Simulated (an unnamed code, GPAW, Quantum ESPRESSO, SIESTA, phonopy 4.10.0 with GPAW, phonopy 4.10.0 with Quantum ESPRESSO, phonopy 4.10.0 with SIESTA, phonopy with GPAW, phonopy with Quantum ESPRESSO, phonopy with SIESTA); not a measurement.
# NaSrI3 (Pm-3m): zone-centre modes from displaced atoms

Is this structure of NaSrI3 (Pm-3m) stable at the zone centre, and do the programs agree?

Program: Quantum ESPRESSO 7.5. Level of theory: DFT LDA, plane waves, GBRV ultrasoft pseudopotentials (first level). Results are calculated unless marked as measured.

This is a report of a sequence of runs, with most program output left out.

The structure was built from a prototype and need not be the compound's stable phase.

## (1) The structure

It takes space group Pm-3m (No. 221, cubic). Conventional cell: a = 6.625 Å, b = 6.625 Å, c = 6.625 Å, α = 90.00°, β = 90.00°, γ = 90.00°. Nearest to Na lie 12 I at 4.68 Å. Sr has 6 I at 3.31 Å nearest. Nearest to I lie 2 Sr at 3.31 Å. Farther neighbours and most contacts between anions are not listed.

## (2) A first look

A cheap run with smearing and empty bands tells whether the crystal has a gap, which sets the smearing width and the k meshes later on.

This step: DFT LDA, scalar-relativistic, plane waves, PAW; PAW set soft_1 (unnamed code).

input.yaml

```yaml
crystal:
  lattice:
    - [6.6248, 0.0, 0.0]
    - [0.0, 6.6248, 0.0]
    - [0.0, 0.0, 6.6248]
  atoms:
    - { symbol: Na, position: [0.0, 0.0, 0.0] }
    - { symbol: Sr, position: [0.5, 0.5, 0.5] }
    - { symbol: I, position: [0.5, 0.5, 0.0] }
    - { symbol: I, position: [0.5, 0.0, 0.5] }
    - { symbol: I, position: [0.0, 0.5, 0.5] }
kpoints:
  mp_grid: { grid: [4, 4, 4] }
hamiltonian:
  xc: lda
  pseudopotentials: { kind: paw, paw: { folder: soft_1 }, xc_functional: pbe }
scf:
  occupations: { method: gaussian, width: 0.1 }
output:
  forces: true
  stress: true
  eigenvalues: true
```

Command:

```console
$ dft run input.yaml --threads 4 --pin off --max-ram 9216MiB --backend cpu --events-out ev --progress --plain --runs-dir out
```

It took 2.7 s on 4 threads of Intel Xeon at 2.70GHz, shared host; peak memory 0.62 GiB; 8.8 s of CPU time.

Worked out from the results:

- pressure: -2.133 GPa
- gap on the k-mesh: 2.269 eV
- volume per atom: 58.15 Å³

A gap of 2.3 eV opens on this mesh, so the crystal is taken as an insulator; the start stands at -2.1 GPa.

## (3) The level's own cell, Quantum ESPRESSO LDA

A level has its own equilibrium cell, which is sought here; levels that aren't relaxed below take the first one's cell. Plane waves with GBRV ultrasoft potentials: the basis doesn't move with the atoms and converges with the cutoff.

This step: DFT LDA, plane waves, GBRV ultrasoft pseudopotentials (Quantum ESPRESSO 7.5).

relax.py

```python
import os
import numpy as np
from ase.io import read, write
from ase.calculators.espresso import Espresso, EspressoProfile
from ase.constraints import FixSymmetry
from ase.optimize import BFGS
from ase.filters import FrechetCellFilter

def calculator(label):
    return Espresso(profile=EspressoProfile(command='mpirun -n 4 pw.x -nk 4', pseudo_dir=os.path.abspath('pseudo')), directory=label,
                    pseudopotentials={'Na': 'Na.upf', 'Sr': 'Sr.upf', 'I': 'I.upf'}, kpts=(4, 4, 4),
                    input_data=dict(ecutwfc=61.0, ecutrho=366.0, occupations='smearing', smearing='gaussian', degauss=0.002, conv_thr=1e-10,
                                    mixing_beta=0.7, electron_maxstep=200, tprnfor=True, tstress=True, disk_io='none'))

atoms = read('POSCAR')
atoms.set_constraint(FixSymmetry(atoms, symprec=1e-3))
atoms.calc = calculator('relax')
opt = BFGS(FrechetCellFilter(atoms), trajectory='relax.traj')
if not opt.run(fmax=0.002, steps=80):
    raise RuntimeError('relaxation not converged')
print('cell', atoms.cell.cellpar().round(4), 'volume per atom', round(atoms.get_volume() / len(atoms), 4))
```

POSCAR

```
Na Sr I 
 1.0000000000000000
     6.6247999999999996    0.0000000000000000    0.0000000000000000
     0.0000000000000000    6.6247999999999996    0.0000000000000000
     0.0000000000000000    0.0000000000000000    6.6247999999999996
 Na  Sr  I  
   1   1   3
Direct
  0.0000000000000000  0.0000000000000000  0.0000000000000000
  0.5000000000000000  0.5000000000000000  0.5000000000000000
  0.5000000000000000  0.5000000000000000  0.0000000000000000
  0.5000000000000000  0.0000000000000000  0.5000000000000000
  0.0000000000000000  0.5000000000000000  0.5000000000000000
```

Command:

```console
$ python relax.py
```

Relaxation path:

```tsv
step	energy less that of the first step (eV)	volume (Å³)
1	0.0000	290.75
2	-0.0257	288.81
3	-0.3596	256.16
4	-0.4145	232.93
5	-0.4215	238.78
6	-0.4215	238.25
```

```tsv
conventional cell, symmetrised	before	after	change
a (Å)	6.625	6.199	-6.4 %
b (Å)	6.625	6.199	-6.4 %
c (Å)	6.625	6.199	-6.4 %
volume (Å³/atom)	58.15	47.65	-18.1 %
```

The relaxed structure:

```xyz
5
Lattice="6.1994 0.0000 0.0000 0.0000 6.1994 0.0000 0.0000 0.0000 6.1994" Properties=species:S:1:pos:R:3 pbc="T T T"
Na    0.0000    0.0000    0.0000
Sr    3.0997    3.0997    3.0997
I     3.0997    3.0997    0.0000
I     3.0997    0.0000    3.0997
I     0.0000    3.0997    3.0997
```

Numbers from this step:

* volume per atom: 47.65 Å³

The cutoff is raised for this step, since the stress converges more slowly than the forces and a low one would shrink the cell.

## (4) Forces on displaced atoms, Quantum ESPRESSO LDA (own cell)

At the zone centre all cells move alike, so single atoms of the unit cell are moved, by 0.03 Å along the few directions that symmetry leaves unlike.

forces.py

```python
import os
import numpy as np
from ase.io import read, write
from ase.calculators.espresso import Espresso, EspressoProfile
from glob import glob

def calculator(label):
    return Espresso(profile=EspressoProfile(command='mpirun -n 4 pw.x -nk 4', pseudo_dir=os.path.abspath('pseudo')), directory=label,
                    pseudopotentials={'Na': 'Na.upf', 'Sr': 'Sr.upf', 'I': 'I.upf'}, kpts=(4, 4, 4),
                    input_data=dict(ecutwfc=45.0, ecutrho=270.0, occupations='smearing', smearing='gaussian', degauss=0.002, conv_thr=1e-10,
                                    mixing_beta=0.7, electron_maxstep=200, tprnfor=True, tstress=False, disk_io='none'))

forces = []
for name in sorted(glob('POSCAR-*')):
    atoms = read(name, format='vasp')
    atoms.calc = calculator(name.replace('POSCAR', 'disp'))
    forces.append(atoms.get_forces())
    print(name, 'energy', round(atoms.get_potential_energy(), 6), 'eV  largest force', round(float(abs(forces[-1]).max()), 5), 'eV/A', flush=True)
np.save('forces.npy', np.array(forces))
```

POSCAR

```
Na Sr I 
 1.0000000000000000
     6.1993625999999997    0.0000000000000000    0.0000000000000000
     0.0000000000000000    6.1993625999999997    0.0000000000000000
     0.0000000000000000    0.0000000000000000    6.1993625999999997
 Na  Sr  I  
   1   1   3
Direct
  0.0000000000000000  0.0000000000000000  0.0000000000000000
  0.5000000000000000  0.5000000000000000  0.5000000000000000
  0.5000000000000000  0.5000000000000000  0.0000000000000000
  0.5000000000000000  0.0000000000000000  0.5000000000000000
  0.0000000000000000  0.5000000000000000  0.5000000000000000
```

displace.py

```python
import phonopy
from phonopy.interface.calculator import read_crystal_structure, write_supercells_with_displacements

cell, info = read_crystal_structure('POSCAR', interface_mode='vasp')
ph = phonopy.Phonopy(cell, supercell_matrix=[1, 1, 1], primitive_matrix='P')
ph.generate_displacements(distance=0.03)
write_supercells_with_displacements('vasp', ph.supercell, ph.supercells_with_displacements)
ph.save('phonopy_disp.yaml')
print(len(ph.supercells_with_displacements), 'displaced supercells of', len(ph.supercell), 'atoms')
```

Command:

```console
$ python displace.py
$ python forces.py
```

Hardware: 4 MPI ranks.

The largest force components lie between 0.015 and 0.15 eV/Å. The forces are taken at 45 Ry, well under the cutoff of the relaxation, so they carry a larger basis error.

## (5) From forces to phonons, Quantum ESPRESSO LDA (own cell)

Forces over shifts give the constants, symmetry fills in the rest, and the drift of the forces is removed so that the acoustic modes vanish at Γ.

phonons.py

```python
import numpy as np
import phonopy

ph = phonopy.load('phonopy_disp.yaml', produce_fc=False, is_nac=False)
f = np.load('forces.npy')
ph.forces = f - f.mean(axis=1, keepdims=True)
ph.produce_force_constants()
ph.symmetrize_force_constants()
ph.run_qpoints([[0, 0, 0]])
print('THz', np.round(ph.qpoints.frequencies[0], 3))
ph.set_irreps([0, 0, 0], degeneracy_tolerance=0.05)
ph.show_irreps()
```

Command:

```console
$ python phonons.py
```

Worked out from the results:

```
highest optical zone-centre mode (no LO-TO term) : 164.9 cm⁻¹
lowest optical zone-centre mode                  : -81.34 cm⁻¹
```

No LO-TO term; unit eigenvectors of the mass-weighted matrix. The modes at Γ (shares of kinetic energy by element, %) (negative means imaginary):

```tsv
mode	frequency (cm⁻¹)	symmetry	Na %	Sr %	I %
1	-81.3	T1u	91	0	9
2	-81.3	T1u	91	0	9
3	-81.3	T1u	91	0	9
4	-24.6	T2u	0	0	100
5	-24.6	T2u	0	0	100
6	-24.6	T2u	0	0	100
7	0.0	T1u	5	18	77
8	0.0	T1u	5	18	77
9	0.0	T1u	5	18	77
10	33.5	T1u	5	29	66
11	33.5	T1u	5	29	66
12	33.5	T1u	5	29	66
13	164.9	T1u	0	53	47
14	164.9	T1u	0	53	47
15	164.9	T1u	0	53	47
```

Displacements in mode 3 (-81.3 cm⁻¹), the largest set to 1:
```
Na1  1.00  0.00  0.00
Sr2  0.01  0.00  0.00
I3  -0.10  0.00  0.00
I4  -0.10  0.00  0.00
I5   0.00  0.00  0.00
```

Displacements in mode 12 (33.5 cm⁻¹), the largest set to 1:
```
Na1  0.02  0.09 -0.79
Sr2 -0.02 -0.12  1.00
I3   0.01  0.08  0.80
I4   0.01 -0.10 -0.68
I5  -0.02  0.08 -0.68
```

The lowest optical mode at Γ is imaginary, 81i cm⁻¹.

## (6) Displaced cells, GPAW LDA dzp

Atomic orbitals (dzp) on a grid make a smaller and less complete basis than plane waves.

This step: DFT LDA, scalar-relativistic, numerical atomic orbitals (dzp), GPAW PAW setups (GPAW 26.7.0).

forces.py

```python
import os
import numpy as np
from ase.io import read, write
from gpaw import GPAW, FermiDirac
from glob import glob
from ase.parallel import parprint, world

def calculator(label):
    return GPAW(mode='lcao', basis='dzp', h=0.14, xc='LDA', kpts={'size': (4, 4, 4), 'gamma': True},
                occupations=FermiDirac(0.01), convergence={'density': 1e-7}, maxiter=200, txt=label + '.txt')

forces = []
for name in sorted(glob('POSCAR-*')):
    atoms = read(name, format='vasp')
    atoms.calc = calculator(name.replace('POSCAR', 'disp'))
    forces.append(atoms.get_forces())
    parprint(name, 'energy', round(atoms.get_potential_energy(), 6), 'eV  largest force', round(float(abs(forces[-1]).max()), 5), 'eV/A', flush=True)
if world.rank == 0:
    np.save('forces.npy', np.array(forces))
```

POSCAR is that of step 4.

displace.py is that of step 4.

Command:

```console
$ python displace.py
$ mpirun -n 4 gpaw python forces.py
```

Hardware: 4 MPI ranks.

Numbers from this step:

```
net force left over, by displaced cell : 3.90e-4, 0.00216, 0.00565 eV/Å
```

The largest force components lie between 0.017 and 0.17 eV/Å.

## (7) From forces to phonons, GPAW LDA dzp

phonons.py is that of step 5.

Command:

```console
$ python phonons.py
```

Worked out from the results:

```yaml
highest_optical_zone_centre_mode_no_lo_to_term: 169.5 cm⁻¹
lowest_optical_zone_centre_mode: -88.73 cm⁻¹
```

No LO-TO term; unit eigenvectors of the mass-weighted matrix. The modes at Γ (shares of kinetic energy by element, %) (negative means imaginary):

```tsv
mode	frequency (cm⁻¹)	symmetry	Na %	Sr %	I %
1	-88.7	T1u	91	0	9
2	-88.7	T1u	91	0	9
3	-88.7	T1u	91	0	9
4	-36.7	T2u	0	0	100
5	-36.7	T2u	0	0	100
6	-36.7	T2u	0	0	100
7	0.0	T1u	5	18	77
8	0.0	T1u	5	18	77
9	0.0	T1u	5	18	77
10	19.0	T1u	4	30	66
11	19.0	T1u	4	30	66
12	19.0	T1u	4	30	66
13	169.5	T1u	0	53	47
14	169.5	T1u	0	53	47
15	169.5	T1u	0	53	47
```

The highest optical mode goes from 165 cm⁻¹ in the first level to 170 cm⁻¹ in the same cell.

## (8) The two compared: Quantum ESPRESSO LDA GBRV ultrasoft 45 (own cell) and GPAW LDA dzp

Both runs label their modes, so like is set beside like.

Numbers from this step:

```
root-mean-square difference : 10.41 cm⁻¹
largest difference          : 14.53 cm⁻¹
```

Optical modes, paired by symmetry label. Frequencies side by side, by row:

```tsv
q (reciprocal lattice)	mode	Quantum ESPRESSO LDA GBRV ultrasoft 45 (own cell) (cm⁻¹)	GPAW LDA dzp (cm⁻¹)
0 0 0	1	-81.34	-88.73
0 0 0	2	-81.34	-88.73
0 0 0	3	-81.34	-88.73
0 0 0	4	-24.59	-36.69
0 0 0	5	-24.59	-36.69
0 0 0	6	-24.59	-36.69
0 0 0	10	33.52	18.99
0 0 0	11	33.52	18.99
0 0 0	12	33.52	18.99
0 0 0	13	164.9	169.5
0 0 0	14	164.9	169.5
0 0 0	15	164.9	169.5
```

The largest difference on the solved modes is 14.5 cm⁻¹, 8.8 % of the first level's highest frequency, on a mode that goes from 34 to 19 cm⁻¹.

## (9) Forces on displaced atoms, SIESTA LDA SZP

Strictly confined atomic orbitals (SZP) keep the basis small; forces then carry an error of the basis and a ripple from the real-space grid.

This step: DFT LDA, numerical atomic orbitals (SZP), PseudoDojo norm-conserving pseudopotentials converted to PSML (SIESTA 5.4.2).

forces.py

```python
import os
import numpy as np
from ase.io import read, write
from ase.units import Rydberg
from ase.calculators.siesta import Siesta
from ase.calculators.siesta.parameters import Species
from glob import glob

def calculator(label):
    return Siesta(label='siesta', directory=label, command='mpirun -n 4 siesta < PREFIX.fdf > PREFIX.out', xc='PW92', basis_set='SZP',
                  energy_shift=0.01 * Rydberg, mesh_cutoff=800 * Rydberg, spin='non-polarized', pseudo_path=os.path.abspath('pseudo'), symlink_pseudos=True,
                  species=[Species(symbol=e, basis_set='SZP', pseudopotential=e + '.psml') for e in ['Na', 'Sr', 'I']],
                  fdf_arguments={'kgrid.MonkhorstPack': ['4 0 0 0.0', '0 4 0 0.0', '0 0 4 0.0'], 'SCF.DM.Tolerance': 1e-6, 'MaxSCFIterations': 200, 'SCF.MustConverge': True,
                                 'ElectronicTemperature': '0.01 eV', 'SCF.Mixer.Weight': 0.2, 'SCF.Mixer.History': 8, 'Diag.ParallelOverK': True,
                                 'Grid.CellSampling': ['0.5 0.5 0.0', '0.5 0.0 0.5', '0.0 0.5 0.5']})

forces = []
for name in sorted(glob('POSCAR-*')):
    atoms = read(name, format='vasp')
    atoms.calc = calculator(name.replace('POSCAR', 'disp'))
    forces.append(atoms.get_forces())
    print(name, 'energy', round(atoms.get_potential_energy(), 6), 'eV  largest force', round(float(abs(forces[-1]).max()), 5), 'eV/A', flush=True)
np.save('forces.npy', np.array(forces))
```

POSCAR is that of step 6.

displace.py is that of step 6.

Command:

```console
$ python displace.py
$ python forces.py
```

Worked out from the results:

* net force left over, by displaced cell: 3.00e-5, 4.00e-5, 1.60e-4 eV/Å

The largest force components lie between 0.019 and 0.25 eV/Å.

## (10) From forces to phonons, SIESTA LDA SZP

phonons.py is that of step 7.

Command:

```console
$ python phonons.py
```

Numbers from this step:

| Quantity | Value |
| --- | --- |
| highest optical zone-centre mode (no LO-TO term) | 207.6 cm⁻¹ |
| lowest optical zone-centre mode | -92.86 cm⁻¹ |

No LO-TO term; unit eigenvectors of the mass-weighted matrix. Modes at Γ, with each element's share of the kinetic energy (negative means imaginary):

```tsv
mode	frequency (cm⁻¹)	symmetry	Na %	Sr %	I %
1	-92.9	T1u	85	1	14
2	-92.9	T1u	85	1	14
3	-92.9	T1u	85	1	14
4	-40.8	T2u	0	0	100
5	-40.8	T2u	0	0	100
6	-40.8	T2u	0	0	100
7	-7.0	T1u	10	27	62
8	-7.0	T1u	10	27	62
9	-7.0	T1u	10	27	62
10	0.0	T1u	5	18	77
11	0.0	T1u	5	18	77
12	0.0	T1u	5	18	77
13	207.6	T1u	0	54	46
14	207.6	T1u	0	54	46
15	207.6	T1u	0	54	46
```

Displacements in mode 1 (-92.9 cm⁻¹), the largest set to 1:
```
Na1  0.00  0.02  1.00
Sr2  0.00  0.00  0.05
I3   0.00  0.00  0.03
I4   0.00  0.00 -0.12
I5   0.00  0.00 -0.12
```

Displacements in mode 5 (-40.8 cm⁻¹), the largest set to 1:
```
Na1  0.00  0.00  0.00
Sr2  0.00  0.00  0.00
I3   0.36  0.23  0.00
I4  -0.36  0.00  1.00
I5   0.00 -0.23 -1.00
```

The highest optical mode goes from 165 cm⁻¹ in the first level to 208 cm⁻¹ in the same cell.

## (11) Side by side: Quantum ESPRESSO LDA GBRV ultrasoft 45 (own cell) and SIESTA LDA SZP

Numbers from this step:

- root-mean-square difference: 31.07 cm⁻¹
- largest difference: 42.74 cm⁻¹

Optical modes, paired by symmetry label. Frequencies side by side, by row:

```tsv
q (reciprocal lattice)	mode	Quantum ESPRESSO LDA GBRV ultrasoft 45 (own cell) (cm⁻¹)	SIESTA LDA SZP (cm⁻¹)
0 0 0	1	-81.34	-92.86
0 0 0	2	-81.34	-92.86
0 0 0	3	-81.34	-92.86
0 0 0	4	-24.59	-40.78
0 0 0	5	-24.59	-40.78
0 0 0	6	-24.59	-40.78
0 0 0	10	33.52	-6.96
0 0 0	11	33.52	-6.96
0 0 0	12	33.52	-6.96
0 0 0	13	164.9	207.6
0 0 0	14	164.9	207.6
0 0 0	15	164.9	207.6
```

The largest difference on the solved modes is 42.7 cm⁻¹, 26 % of the first level's highest frequency, on a mode that goes from 165 to 208 cm⁻¹.

(Continued in part 2 of 2.)

[Host names and launcher messages were left out of these logs when they were recorded.]

[Logs are printed without paths, hosts, clocks, repeated set-up lines and the standing remarks that a program may print on its own settings, such as how far it seeks lower states.]

[Hosts, paths, dates, database ids (printed as entryN), source tags and the programs' standing remarks are cut or masked in the printed files.]
